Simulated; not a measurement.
**AlP (honeycomb monolayer): G0W0 under other settings**

Aim: change settings of a G0W0 run on AlP (honeycomb monolayer) and see what moves.

Calculated with an electronic-structure code; G0W0 on LDA, plane waves, PAW; PAW set soft_1.

### 1. The structure

The cell holds 2 atoms: 1 Al and 1 P. Cell: a = 3.894 Å, b = 3.894 Å, c = 23.200 Å, α = 90.0°, β = 90.0°, γ = 120.0°. Vacuum lies along c.

The structure was relaxed with LDA. The runs that relaxed it are not among those shown. The Coulomb interaction is cut off across the vacuum.

### 2. The base run: 6×6×1 mesh, 274 empty bands, screening to 54 eV, PAW set soft_1 files

Now the one-shot GW correction: screening in the RPA, then the self-energy of the levels asked for. This step takes PAW set soft_1 files.

Contents of input.yaml:

```yaml
crystal:
  lattice:
    - [3.8935174208, 0.0, 0.0]
    - [-1.9467587104, 3.3718849965, 0.0]
    - [0.0, 0.0, 23.2]
  atoms:
    - { symbol: Al, position: [0.3333333333, 0.6666666667, 0.4996058918] }
    - { symbol: P, position: [0.6666666667, 0.3333333333, 0.5003941082] }
  periodic: [true, true, false]
kpoints:
  mp_grid: { grid: [6, 6, 1] }
hamiltonian:
  xc: lda
  pseudopotentials: { kind: paw, paw: { folder: soft_1 }, xc_functional: pbe }
scf:
  occupations: { method: fixed }
gw:
  n_empty_bands: 274
  ecut_chi: 54.0
  qp_bands: [v2, c2]
  qp_kpoints: band_edges
  screening: { model: contour_deformation }
```

Started as:

```sh
$ dft run input.yaml --threads 4 --pin off --max-ram 17510MiB --backend cpu --events-out ev --progress --plain --runs-dir out
```

Numbers of over 12 decimals in the logs are rounded to 6 here.

Output:

```text
Engine: dft, aarch64-unknown-linux-gnu
Pseudopotentials: kind: paw
Pseudopotential: Al, paw, valence charge 3, recommended cutoff 420 eV (normal), soft_1/Al.paw
Pseudopotential: P, paw, valence charge 5, recommended cutoff 420 eV (normal), soft_1/P.paw
Functional definition: SPW92
  exchange = slater_x
  correlation = pw_c
Crystal: 2 atoms, lattice volume = 304.581 Å³
Basis set: ecut = 420 eV, 6005 PW (Γ)
Bands: 8, of which v1, the nominal top of the filled ones, is band 4 counted from 1 (3 counted from 0)
Symmetry: 6 space group operations
Space group: P3m1 (ITA 156), of the structure as read, at distance tolerance 6.7e-5 Å
k-points: 7 of 36 (time reversal used)
Non-local potential: Al, projectors of the file, l = 0: 2, l = 1: 2, l = 2: 1
Non-local potential: P, projectors of the file, l = 0: 2, l = 1: 2, l = 2: 1
PAW form: soft (Blöchl's): semilocal exchange-correlation on the pseudo side does not see the compensation charge
PAW frozen core: Al, regenerated for the run's functional, and the local potential with it (the file was generated under x = pbe(κ = 0.804, μ = 0.219515), c = pbe(β = 0.066725))
PAW frozen core: P, regenerated for the run's functional, and the local potential with it (the file was generated under x = pbe(κ = 0.804, μ = 0.219515), c = pbe(β = 0.066725))
PAW one-centre angular grid: Al, 110 points (default); XC on 64 Gauss nodes
PAW one-centre angular grid: P, 110 points (default); XC on 64 Gauss nodes
Initial density: superposition of atomic densities (neutral atoms: chi_scale 0, normalization atom)
Initial wavefunctions: pseudopotential atomic-orbital guess
Functional: x = slater, c = lda
SCF iter   1: F=—  HF=-1239.555542 eV  |F-HF|=—  |Δ(HF+E_count)|=         —  Δρ=2.02e-2  dr2=2.26e0  ethr=3.10e-3  ⟨swp⟩=7.7  Hψ=525  notcnv=0  defer=10
preconditioner: auto → none  [insulator: Δε(μ)=2.734 eV  Ē_g=9.662 eV  n_scr=10 (ndim 8)  ℏωp=6.0 eV  f_vac=0.735  ε∞_Penn≈1.4]
SCF iter   2: F=—  HF=-1238.816865 eV  |F-HF|=—  |Δ(HF+E_count)|=   7.39e-1  Δρ=7.76e-3  dr2=1.52e-1  ethr=3.10e-3  ⟨swp⟩=4.3  Hψ=208  notcnv=0  defer=12
SCF iter   3: F=—  HF=-1238.769497 eV  |F-HF|=—  |Δ(HF+E_count)|=   4.74e-2  Δρ=3.21e-3  dr2=2.72e-2  ethr=1.90e-3  ⟨swp⟩=2.9  Hψ=98  notcnv=0  defer=13
SCF iter   4: F=—  HF=-1238.765626 eV  |F-HF|=—  |Δ(HF+E_count)|=   3.87e-3  Δρ=1.50e-3  dr2=1.83e-2  ethr=3.40e-4  ⟨swp⟩=3.7  Hψ=118  notcnv=0  defer=14
SCF iter   5: F=—  HF=-1238.761178 eV  |F-HF|=—  |Δ(HF+E_count)|=   4.45e-3  Δρ=3.69e-4  dr2=3.81e-4  ethr=2.28e-4  ⟨swp⟩=2.7  Hψ=86  notcnv=0  defer=12
SCF iter   6: F=—  HF=-1238.761197 eV  |F-HF|=—  |Δ(HF+E_count)|=   1.98e-5  Δρ=6.51e-5  dr2=1.25e-5  ethr=4.77e-6  ⟨swp⟩=3.4  Hψ=130  notcnv=0  defer=14
[...]
E_local      = -2327.595391  (includes V_loc(G=0)·N_el)
  E_nonlocal   = 44.896945
  E_hartree    = 1107.668952
  E_xc         = -108.387637
  E_vxc        = -89.146551  (∫ρ·V_xc dr)
  E_paw        = -974.715666  (= ΣΔE_a)
  E_vpaw       = -12.288967  (= ΣTr[D̂ρ^β])
  E_aug_tail   = -0.000004  (compensation charges beyond the density's cutoff)
  E_ewald      = 928.594696
  E_core_change = 0.173068  (= ΣΔE_core)
  E_smearing   = -0.000000  (= −TS)
  E_closure    = -0.000000  (closes the sum)
  Σ components = -1238.761194   (vs F -1238.761194, Δ=0.00e0)
--- Band table (eV; the first three rows and the last of 7) ---
  k-point 0: bands = ["-16.2316", "-7.5360", "-6.4657", "-6.4657", "-3.1385", "-1.0817", "-0.9972", "-0.9972"]
  k-point 1: bands = ["-15.9783", "-7.9325", "-7.2557", "-6.7901", "-2.4169", "-1.2171 (-1.2171°)", "-0.3093", "-0.2206"]
  k-point 2: bands = ["-15.3289", "-9.9486", "-7.2922", "-6.4961", "-2.9575", "-1.9111", "-0.1776", "1.2444"]
  k-point 6: bands = ["-14.6299", "-10.6679", "-9.1427", "-5.5417", "-2.9438", "-0.2780", "0.4119", "0.7084"]
  ° read free of the cell's end (the report's vacuum.weakly_bound_levels)
--- G₀W₀: contour deformation, 6 samples at zero and on the imaginary axis and 2 off it, 36 q-points, 274 empty bands' worth ---
  eigenvalues of the whole cell's RPA ε∞ on this k-mesh (on a slab, of 1 + 4πα/V) = 1.1203, 2.2547, 2.2547; static W/v taken at q = 0 is 0.640915
  gw.qp_kpoints: band_edges: 6 of 7 stored k-points solved, in 1 pass; an edge of the gap read off the rows below is read off those points alone
    valence top: of the k-points left out ik 4 came nearest to being solved in a further pass, in band 4 (counted from 1, as in the quasiparticle table): it holds the edge there only if its correction is more favourable than any solved in that band by at least 1.085 eV; those differ by 0.173 eV
    conduction bottom: of the k-points left out ik 4 came nearest to being solved in a further pass, in band 6 (counted from 1, as in the quasiparticle table): it holds the edge there only if its correction is more favourable than any solved in that band by at least 1.572 eV; those differ by 0.413 eV
    ik  band        ε_KS         Σx   Σc(E_QP)       V_xc       Z   E_QP_lin       E_QP  E_QP is
     0     3     -6.4657   -16.4103     1.6286   -14.1873  0.7344    -7.0693    -7.0601  root
     0     4     -6.4657   -16.4103     1.6286   -14.1873  0.7344    -7.0693    -7.0601  root
     0     5     -3.1385    -7.0533    -3.3330   -11.4355  0.7582    -2.0572    -2.0893  root
     0     6     -1.0817    -2.5926    -2.2701    -5.4931  0.8154    -0.4415    -0.4513  root
     1     3     -7.2557   -13.3536     2.1319   -10.4264  0.6869    -8.0885    -8.0509  root
     1     4     -6.7901   -16.2770     1.7125   -13.9462  0.7302    -7.4190    -7.4084  root
     1     5     -2.4169    -6.3420    -3.4593   -10.8149  0.7513    -1.3694    -1.4034  root
     1     6     -1.2171    -3.7425    -3.0320    -7.5697  0.7708    -0.4005    -0.4219  root
[...]
6     3     -9.1427   -15.4258     2.5631   -12.1557  0.6797    -9.8767    -9.8497  root
     6     4     -5.5417   -14.1007     1.3438   -12.0597  0.7249    -6.2531    -6.2389  root
     6     5     -2.9438    -4.8687    -3.2544    -8.9288  0.7463    -2.1179    -2.1380  root
     6     6     -0.2780    -2.9276    -3.3520    -7.0202  0.7551     0.4928     0.4625  root
[key lines of the parts left out:]
SCF converged after 8 iterations
Free energy (F): -1238.761194 eV
Fermi energy:    -5.541726 eV
```

It took 51 s on 4 threads of Arm Neoverse V2, shared host; peak memory 2.1 GiB; 3.3 min of CPU time.

The column dr2 measures how far the density is from self-consistency, as an energy; F and HF (Harris–Foulkes) agree once it is small.

Numbers from this step:

```
bands summed                                 : 278
plane waves in the screening matrix          : 285
q-points in the mesh                         : 36
G0W0 gap on the mesh                         : 4.012 eV
k of the valence top                         : 0.3333, 0.3333, 0
k of the conduction bottom                   : 0, -0.5, 0
starting gap on the mesh                     : 2.271 eV
Z at the valence top                         : 0.7249
Z at the conduction bottom                   : 0.7568
least direct G0W0 gap on the computed points : 4.101 eV
```

The gap on the mesh goes from 2.27 eV to 4.01 eV, a correction of +1.74 eV. Between the two edge states, bare exchange in place of the xc potential would open the gap by 6.47 eV, and correlation takes back 4.73 eV.

### 3. Variant: frequency model

Edit input.yaml of step 2 so:

```diff
@@ -21,2 +21,2 @@
   qp_kpoints: band_edges
-  screening: { model: contour_deformation }
+  screening: { model: godby_needs }
```

Output:

```text
[...]
Crystal: 2 atoms, lattice volume = 304.581 Å³
Basis set: ecut = 420 eV, 6005 PW (Γ)
Bands: 8, of which v1, the nominal top of the filled ones, is band 4 counted from 1 (3 counted from 0)
[... 1 set-up line as in the run before ...]
[...]
k-points: 7 of 36 (time reversal used)
[...]
SCF iter   1: F=—  HF=-1239.555542 eV  |F-HF|=—  |Δ(HF+E_count)|=         —  Δρ=2.02e-2  dr2=2.26e0  ethr=3.10e-3  ⟨swp⟩=7.7  Hψ=525  notcnv=0  defer=10
[...]
SCF iter   8: F=-1238.761194 eV  HF=-1238.761194 eV  |F-HF|=2.29e-8  |Δ(HF+E_count)|=   4.05e-7  Δρ=4.92e-6  dr2=5.74e-8  ethr=1.25e-9  ⟨swp⟩=10.7  Hψ=549  notcnv=0
SCF 1 converged in 8 iterations: F = -1238.761194 eV  dr2 = 5.74e-8
[...]
NSCF: frozen V_eff on 7 k-points
G₀W₀ screening: q 1/7
[... further progress lines ...]
SCF converged after 8 iterations
Free energy (F): -1238.761194 eV
[...]
Internal energy: -1238.761194 eV  (E = F + TS)
E sigma→0 (E₀):  -1238.761194 eV
Fermi energy:    -5.541726 eV
[...]
--- Band table (eV; the first three rows and the last of 7) ---
[...]
° read free of the cell's end (the report's vacuum.weakly_bound_levels)
--- G₀W₀: ω_p = 18.0519 eV, 36 q-points, 274 empty bands' worth ---
[...]
GN-PPA: 460488/2686821 pairs with Re ω̃² < 0 across q-mesh
[...]
0     3     -6.4657   -16.4103     1.6348   -14.1873  0.7510    -7.0591    -7.0539  root
     0     4     -6.4657   -16.4103     1.6348   -14.1873  0.7510    -7.0591    -7.0539  root
     0     5     -3.1385    -7.0533    -3.3074   -11.4355  0.7762    -2.0457    -2.0637  root
     0     6     -1.0817    -2.5926    -2.2637    -5.4931  0.8357    -0.4390    -0.4449  root
     1     3     -7.2557   -13.3536     2.0157   -10.4264  0.7313    -8.1843    -8.1670  root
     1     4     -6.7901   -16.2770     1.7133   -13.9462  0.7481    -7.4136    -7.4076  root
     1     5     -2.4169    -6.3420    -3.4190   -10.8149  0.7729    -1.3447    -1.3631  root
     1     6     -1.2171    -3.7425    -2.9932    -7.5697  0.7980    -0.3714    -0.3832  root
[...]
6     3     -9.1427   -15.4258     2.4814   -12.1557  0.7210    -9.9463    -9.9313  root
     6     4     -5.5417   -14.1007     1.3164   -12.0597  0.7472    -6.2742    -6.2663  root
     6     5     -2.9438    -4.8687    -3.2344    -8.9288  0.7698    -2.1072    -2.1181  root
     6     6     -0.2780    -2.9276    -3.2947    -7.0202  0.7861     0.5299     0.5199  root
```

Wall time 56 s (4 threads); peak memory 2.1 GiB; 3.7 min of CPU time.

The G0W0 gap on the mesh is 4.066 eV.

Against the base:

```csv
setting,base,variant
frequency model,contour deformation,plasmon pole
```

```csv
quantity,variant,base
starting gap on the mesh,2.271,2.271
G0W0 gap on the mesh,4.066,4.012
least direct G0W0 gap on the computed points,4.148,4.101
Z at the valence top,0.747,0.725
Z at the conduction bottom,0.776,0.757
```

### 4. What came out

* base: 4.01 eV, 51 s
* frequency model: 4.07 eV, 56 s

What this shows: Frequency model: the gap moves by +0.05 eV. All runs here use a coarse mesh and modest cutoffs; they test settings and are not final values. The mesh in the plane is coarse for a sheet; gap and any exciton binding can still move on denser ones.

[Paths, hosts, dates, memory and timing lines, banners, echoed tables and standing remarks are left out of the program output.]

[Logs are printed without paths, hosts, clocks, repeated set-up lines and the standing remarks that a program may print on its own settings, such as how far it seeks lower states.]

[Runs of the session that timed out or met a known fault of the program may be left out.]

[Cells called generated may have been cut or substituted from an entry of the Crystallography Open Database or the Materials Project.]

[Hosts, paths, dates, database ids (printed as entryN), source tags and the programs' standing remarks are cut or masked in the printed files.]
